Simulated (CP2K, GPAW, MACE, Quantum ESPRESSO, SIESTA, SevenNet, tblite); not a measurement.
# SIESTA on random packing of Si37C33N30 (at. %) (97 atoms): settings against a plane-wave reference

Aim: run random packing of Si37C33N30 (at. %) (97 atoms) in SIESTA and see how near its forces come to a plane-wave reference.

Program: SIESTA 5.4.2. Level of theory: the method is named at each step. Results are calculated unless marked as measured.

### Step 1. The structure

The cell holds 97 atoms: 36 Si, 32 C and 29 N. Cell: a = 10.175 Å, b = 10.175 Å, c = 10.175 Å, α = 90.0°, β = 90.0°, γ = 90.0°. 97 atoms (36 Si, 32 C, 29 N) packed at random in a cube at 2.84 g/cm³ and pushed apart as soft spheres; a start for melting by ab initio MD, not an equilibrated structure. Then every atom was moved at random, 0.02 Å r.m.s. a Cartesian component.

The yardstick, on the same geometry:

* method: Kohn-Sham DFT, PBE, SSSP efficiency 1.3.0 pseudopotentials, plane waves (Quantum ESPRESSO 7.5); sssp-pbe-1.3.0-efficiency, cutoffs 60/480 Ry, Γ point
* r.m.s. force component: 1.787 eV/Å
* longest force: 6.218 eV/Å
* pressure: -0.931 GPa
* time: 2.5 min on 4 MPI ranks of Arm Neoverse V2, shared host
* CPU time: 9.8 min

### Step 2. PBE, DZP, shift 0.01 Ry, mesh 500 Ry

Method: Kohn-Sham DFT, PBE, PseudoDojo 0.4.1 norm-conserving pseudopotentials (converted to PSML), numerical atomic orbitals (DZP), diagonalisation.

The .psml files are PseudoDojo norm-conserving potentials that we converted to this format, checked against plane waves on the same files for H, C, O, Si, Ge and Ca alone.

File input.fdf:

```
SystemLabel cell
NumberOfAtoms 97
NumberOfSpecies 3
%block ChemicalSpeciesLabel
  1 14 Si
  2 6 C
  3 7 N
%endblock ChemicalSpeciesLabel
LatticeConstant 1.0 Ang
%block LatticeVectors
  10.17490 0.00000 0.00000
  0.00000 10.17490 0.00000
  0.00000 0.00000 10.17490
%endblock LatticeVectors
PAO.BasisSize DZP
PAO.EnergyShift 0.01 Ry
XC.Functional GGA
XC.Authors PBE
MeshCutoff 500 Ry
%block kgrid_Monkhorst_Pack
  1 0 0 0.0
  0 1 0 0.0
  0 0 1 0.0
%endblock kgrid_Monkhorst_Pack
SolutionMethod diagon
OccupationFunction FD
ElectronicTemperature 580 K
SCF.Mixer.Method Pulay
SCF.Mixer.Weight 0.05
SCF.Mixer.History 8
SCF.Mix Hamiltonian
MaxSCFIterations 300
SCF.DM.Tolerance 1e-04
SCF.H.Tolerance 1.0e-3 eV
WriteForces T
Write.HirshfeldPop T
Write.VoronoiPop T
Write.DM F
Write.H F
XML.Write F
AtomicCoordinatesFormat Fractional
%block AtomicCoordinatesAndAtomicSpecies
  0.80576 0.89767 0.95766 1
  0.69770 0.51137 0.21415 1
  0.50154 0.11253 0.67340 1
  0.70186 0.26102 0.26651 1
  0.18252 0.31067 0.89377 1
  0.68655 0.01212 0.57137 1
  0.93169 0.15614 0.63886 1
  0.84290 0.71593 0.78574 1
  0.56502 0.65614 0.40296 1
  0.70561 0.07209 0.36480 1
  0.98700 0.25218 0.82243 1
  0.05940 0.45222 0.74742 1
  0.81229 0.24372 0.48105 1
  0.05981 0.73026 0.20208 1
  0.13292 0.37384 0.53592 1
  0.42384 0.37061 0.15558 1
  0.52811 0.93036 0.45000 1
  0.80111 0.54958 0.56189 1
  0.55596 0.28150 0.54496 1
  0.18819 0.93894 0.43649 1
  0.39166 0.07410 0.95402 1
  0.74352 0.53343 0.82137 1
  0.57974 0.72769 0.20346 1
  0.25096 0.24638 0.08595 1
  0.53104 0.44009 0.32527 1
  0.29289 0.17916 0.65488 1
  0.48058 0.23777 0.35156 1
  0.64074 0.38408 0.70920 1
  0.91225 0.96662 0.73200 1
  0.92211 0.92266 0.52416 1
  0.06641 0.69462 0.83411 1
  0.12944 0.55503 0.29418 1
  0.86812 0.69740 0.01519 1
  0.89160 0.45290 0.94595 1
  0.33199 0.97769 0.60294 1
  0.56732 0.34871 0.91335 1
  0.27982 0.07896 0.15386 2
  0.43678 0.81651 0.71225 2
  0.70653 0.83288 0.36288 2
  0.66056 0.17156 0.84378 2
  0.87175 0.89963 0.14506 2
  0.06857 0.46862 0.92678 2
  0.70403 0.81906 0.65395 2
  0.06267 0.82730 0.64483 2
  0.01535 0.88702 0.00614 2
  0.27019 0.15560 0.35057 2
  0.43455 0.29720 0.69369 2
  0.29835 0.38529 0.40031 2
  0.69696 0.03130 0.74591 2
  0.49513 0.17261 0.06841 2
  0.76900 0.71612 0.18066 2
  0.63636 0.96559 0.98495 2
  0.14507 0.67313 0.56006 2
  0.24650 0.76795 0.03374 2
  0.05559 0.14783 0.96536 2
  0.20588 0.02962 0.98414 2
[... 37 atom lines left out ...]
  0.73652 0.26512 0.00390 3
  0.98042 0.44276 0.46145 3
  0.54332 0.65233 0.67128 3
  0.13205 0.08543 0.56733 3
%endblock AtomicCoordinatesAndAtomicSpecies
```

Launch:

```console
$ OMP_NUM_THREADS=1 mpirun -np 4 siesta < input.fdf > output.txt
```

What it wrote:

```text
Version         : 5.4.2
reinit: System Name:
reinit: System Label: cell
initatom: Reading input for the pseudopotentials and atomic orbitals ----------
Species number:   1 Atomic number:   14 Label: Si
Species number:   2 Atomic number:    6 Label: C
Species number:   3 Atomic number:    7 Label: N
Ground state valence configuration (from tables):   3s02  3p02  3d00  4f00
Ground state valence configuration (from tables):   2s02  2p02  3d00  4f00
Ground state valence configuration (from tables):   2s02  2p03  3d00  4f00
---- Processing specs for species: Si
GGA--PBE XC_GGA_X_PBE--XC_GGA_C_PBE pb
---- Processing specs for species: C
GGA--PBE XC_GGA_X_PBE--XC_GGA_C_PBE pb
---- Processing specs for species: N
GGA--PBE XC_GGA_X_PBE--XC_GGA_C_PBE pb
Si pseudopotential only contains V_ls up to l=2 -- lmxkb reset.
C pseudopotential only contains V_ls up to l=1 -- lmxkb reset.
N pseudopotential only contains V_ls up to l=1 -- lmxkb reset.
Using PAO.SplitTailNorm
%block ChemicalSpeciesLabel
    1   14 Si                      # Species index, atomic number, species label
    2    6 C                       # Species index, atomic number, species label
    3    7 N                       # Species index, atomic number, species label
%endblock ChemicalSpeciesLabel
%block PAO.Basis                 # Define Basis set
Si                    2                    # Species label, number of l-shells
 n=3   0   2                         # n, l, Nzeta
   5.392      3.847
   1.000      1.000
 n=3   1   2 P   1                   # n, l, Nzeta, Polarization, NzetaPol
   6.844      4.952
   1.000      1.000
C                     2                    # Species label, number of l-shells
 n=2   0   2                         # n, l, Nzeta
   4.484      3.048
   1.000      1.000
 n=2   1   2 P   1                   # n, l, Nzeta, Polarization, NzetaPol
[...]
N                     2                    # Species label, number of l-shells
 n=2   0   2                         # n, l, Nzeta
[...]
1.000      1.000
 n=2   1   2 P   1                   # n, l, Nzeta, Polarization, NzetaPol
   4.781      3.167
   1.000      1.000
%endblock PAO.Basis
coor:   Atomic-coordinates input format  =     Fractional
siesta: System type = bulk
initatomlists: Number of atoms, orbitals, and projectors:     97  1261  1136
siesta: ******************** Simulation parameters ****************************
Total number of electrons:   417.000000
Total ionic charge:   417.000000
 Kpoints in:            1 . Kpoints trimmed:            1
siesta: k-grid: Number of k-points = 1
siesta: k-points from Monkhorst-Pack grid
siesta: k-cutoff (effective) =     5.087 Ang
siesta: k-point supercell and displacements
siesta: k-grid:     1     0     0      0.000
siesta: k-grid:     0     1     0      0.000
siesta: k-grid:     0     0     1      0.000
                     ====================================
                        Single-point calculation
                     ====================================
outcell: Unit cell vectors (Ang):
       10.174900    0.000000    0.000000
        0.000000   10.174900    0.000000
        0.000000    0.000000   10.174900
outcell: Cell vector modules (Ang)   :   10.174900   10.174900   10.174900
outcell: Cell angles (23,13,12) (deg):     90.0000     90.0000     90.0000
outcell: Cell volume (Ang**3)        :   1053.3931
Gamma-point calculation with multiply-connected orbital pairs
Gamma-point calculation with multiply-connected orbital pairs
Folding of H and S implicitly performed
Folding of H and S implicitly performed
new_DM -- step:     1
Initializing Density Matrix...
Attempting to read DM from file... Failed...
DM filled with atomic data:
InitMesh: MESH = 144 x 144 x 144 = 2985984
InitMesh: Mesh cutoff (required, used) =   500.000   553.563 Ry
stepf: Fermi-Dirac step function
        iscf     Eharris(eV)        E_KS(eV)     FreeEng(eV)     dDmax    Ef(eV) dHmax(eV)
   scf:    1   -17022.436611   -17281.051615   -17281.373693  1.736707 -4.773802 13.446204
   scf:    2   -17325.365457   -17316.481458   -17316.826179  0.182510 -4.748697  5.710507
   scf:    3   -17328.564288   -17323.587641   -17323.940991  0.100912 -4.731827  3.957677
   scf:    4   -17331.693225   -17328.306584   -17328.669152  0.051809 -4.709541  2.281846
   scf:    5   -17332.015649   -17330.416011   -17330.783892  0.031585 -4.695137  1.379519
   scf:    6   -17332.499051   -17331.578148   -17331.949636  0.020203 -4.686695  0.662756
[...]
scf:   21   -17332.572563   -17332.572562   -17332.954746  0.000151 -4.741997  0.001719
   scf:   22   -17332.572567   -17332.572565   -17332.954754  0.000125 -4.742009  0.000967
   scf:   23   -17332.572561   -17332.572563   -17332.954756  0.000067 -4.742014  0.000668
SCF Convergence by DM+H criterion
max |DM_out - DM_in|         :     0.0000673407
max |H_out - H_in|      (eV) :     0.0006684642
SCF cycle converged after 23 iterations
Using DM_out to compute the final energy and forces
siesta: E_KS(eV) =           -17332.5726
siesta: E_KS - E_eggbox =    -17332.5726
siesta: Atomic forces (eV/Ang):
     1   -0.075791    2.940173    0.432169
     2    3.858224    0.645560   -1.574243
     3    2.952137   -1.554321    2.952822
     4    1.001919    1.106669   -1.698323
     5    2.615005    1.336422    0.989514
     6    1.587264   -1.025884    2.505194
[...]
95    0.897985    0.633068    0.689925
    96   -1.342070    1.809621    2.765187
    97   -0.016171    0.418827   -1.278165
----------------------------------------
   Tot   -0.002167    0.002860    0.000799
----------------------------------------
   Max    5.403849
   Res    1.816759    sqrt( Sum f_i^2 / 3N )
----------------------------------------
   Max    5.403849    constrained
Stress tensor Voigt[x,y,z,yz,xz,xy] (kbar):        5.70      -14.04      -36.04       25.62        7.20      -10.62
(Free)E + p*V (eV/cell)   -17323.2311
Target enthalpy (eV/cell)   -17332.9548
siesta: Program's energy decomposition (eV):
siesta: Ebs     =     -4837.838529
siesta: Eions   =     29100.133656
siesta: Ena     =      7240.696484
siesta: Ekin    =      9853.026440
siesta: Enl     =        30.451496
siesta: DEna    =       228.748665
siesta: DUscf   =        14.054371
siesta: Ex      =     -5069.778303
siesta: Ec      =      -529.638060
siesta: Exc     =     -5599.416363
siesta: Eharris =    -17332.572561
siesta: Etot    =    -17332.572563
siesta: FreeEng =    -17332.954756
siesta: Final energy (eV):
siesta:  Band Struct. =   -4837.838529
siesta:       Kinetic =    9853.026440
siesta:       Hartree =    2974.510487
siesta:         Exch. =   -5069.778303
siesta:         Corr. =    -529.638060
siesta:   Exch.-corr. =   -5599.416363
siesta:  Ion-electron =  -14581.038026
siesta:       Ion-ion =   -9979.655100
siesta:         Total =  -17332.572563
siesta:         Fermi =      -4.742014
siesta: Stress tensor (static) (eV/Ang**3):
siesta:     0.003560   -0.006626    0.004492
siesta:    -0.006626   -0.008760    0.015991
siesta:     0.004492    0.015991   -0.022492
siesta: Cell volume =       1053.393050 Ang**3
siesta: Pressure (static):
siesta:                Solid            Molecule  Units
siesta:           0.00010054         -0.00032097  Ry/Bohr**3
siesta:           0.00923079         -0.02946992  eV/Ang**3
siesta:          14.78935849        -47.21602428  kBar
    Orbital volume contribution        =          46.791566 eV
    (Free)E + p_basis*V_orbitals       =      -17286.163190 eV
    (Free)Eharris+ p_basis*V_orbitals  =      -17286.163188 eV
Hirshfeld Atomic Populations:
Atom #   charge [q] valence [e]  Species
     1     0.112150    3.887850  Si
     2     0.165228    3.834772  Si
     3     0.074688    3.925312  Si
     4     0.167605    3.832395  Si
     5     0.161486    3.838514  Si
     6     0.012594    3.987406  Si
[...]
37    -0.019024    4.019024  C
    38     0.001423    3.998577  C
    39    -0.021239    4.021239  C
    40    -0.032076    4.032076  C
    41     0.030513    3.969487  C
    42    -0.128144    4.128144  C
[...]
69    -0.040985    5.040985  N
    70    -0.091264    5.091264  N
    71    -0.100057    5.100057  N
    72    -0.020308    5.020308  N
    73    -0.053564    5.053564  N
    74    -0.050827    5.050827  N
[...]
--------------------
 Total    -0.000029
Voronoi Atomic Populations:
Atom #   charge [q] valence [e]  Species
[...]
34     0.245477    3.754523  Si
    35     0.138757    3.861243  Si
    36     0.207041    3.792959  Si
[...]
66    -0.210759    4.210759  C
    67    -0.111399    4.111399  C
    68    -0.038259    4.038259  C
[...]
95    -0.138718    5.138718  N
    96    -0.080229    5.080229  N
    97    -0.231185    5.231185  N
--------------------
 Total    -0.000029
```

Hardware: 4 MPI ranks of Arm Neoverse V2, shared host.

Banners, paths, timers and routine set-up lines are dropped from the logs unmarked, and long logs keep their key lines alone; longer cuts are marked.

Compared with the plane-wave run:

```
r.m.s. force component                  : 1.817 eV/Å
r.m.s. difference of force components   : 144.2 meV/Å
longest difference of force vectors     : 471.3 meV/Å
force difference over r.m.s. force      : 8.073 %
slope of forces against the reference's : 1.014
correlation of force components         : 0.9969
pressure                                : 1.479 GPa
pressure difference                     : 2.41 GPa
```

Length of the force difference by element (eV/Å):

| element | atoms | mean | most |
| --- | --- | --- | --- |
| C | 32 | 0.20 | 0.40 |
| N | 29 | 0.23 | 0.44 |
| Si | 36 | 0.25 | 0.47 |

Local excerpt of 11 atoms (numbers count through the whole input) about Si27, which bears the longest force; x, y, z are measured from there.

| atom | x | y | z | distance (Å) | bonds | Hirshfeld charge (e) | Fx | Fy | Fz (eV/Å) |
| --- | --- | --- | --- | --- | --- | --- | --- | --- | --- |
| Si27 | 0.00 | 0.00 | 0.00 | 0.00 | 5 | 0.05 | -3.54 | -4.84 | -1.79 |
| N89 | -0.50 | -1.50 | 1.39 | 2.11 | 4 | -0.11 | -0.33 | -1.16 | -0.92 |
| Si25 | 0.51 | 2.06 | -0.27 | 2.14 | 4 | 0.01 | -0.81 | 3.08 | 3.04 |
| Si19 | 0.77 | 0.44 | 1.97 | 2.16 | 6 | 0.05 | 0.15 | 2.12 | -1.25 |
| C46 | -2.14 | -0.84 | -0.01 | 2.30 | 0 | 0.03 | 0.87 | -0.01 | -1.38 |
| Si4 | 2.25 | 0.24 | -0.87 | 2.42 | 4 | 0.17 | 1.00 | 1.11 | -1.70 |
| C48 | -1.85 | 1.50 | 0.50 | 2.44 | 0 | -0.02 | -0.07 | 0.21 | -0.94 |
| Si16 | -0.58 | 1.35 | -1.99 | 2.48 | 4 | 0.08 | -0.84 | -0.62 | -2.32 |
| N87 | -0.35 | 2.06 | 1.78 | 2.75 | 1 | -0.06 | -0.84 | -0.28 | -0.51 |
| Si10 | 2.29 | -1.69 | 0.13 | 2.85 | 5 | 0.04 | -0.09 | -2.71 | -3.37 |
| C50 | 0.15 | -0.66 | -2.88 | 2.96 | 1 | -0.05 | 0.84 | 1.17 | 1.45 |

Forces lie 8.1 % from the reference's.

### Step 3. Results

| Item | Value |
| --- | --- |
| force difference from the reference | SIESTA PBE, DZP, shift 0.01 Ry, mesh 500 Ry, 8.1 % |

What this shows: The PBE run in local orbitals differs by 8.1 % (SIESTA PBE, DZP, shift 0.01 Ry, mesh 500 Ry); basis, grid and potentials can all enter. In pressure, SIESTA PBE, DZP, shift 0.01 Ry, mesh 500 Ry misses by +2.4 GPa, at the same functional. The reference's pressure holds the uncorrected Pulay stress of its 60 Ry basis, so small pressure differences, and their order, may be the reference's own error. The electron count is odd in QE PBE, sssp-1.3.0-efficiency, 60/480 Ry and SIESTA PBE, DZP, shift 0.01 Ry, mesh 500 Ry, and they have no spin polarisation, so the unpaired electron is spread evenly over both spins. The reference's stress is far from hydrostatic: its diagonal is -3.0, -1.1, 1.2 GPa, compression counted positive. The electronic-structure runs sample only Γ, in a cell whose shortest periodic width is 10 Å, which is coarse for a cell with partly filled levels.

[Also dropped from logs without a mark: logging warnings of Python, and SIESTA's first energy breakdown and zero terms.]

[Logs are printed without paths, hosts, clocks, repeated set-up lines and the standing remarks that a program may print on its own settings, such as how far it seeks lower states.]

[Hosts, paths, dates, database ids (printed as entryN), source tags and the programs' standing remarks are cut or masked in the printed files.]
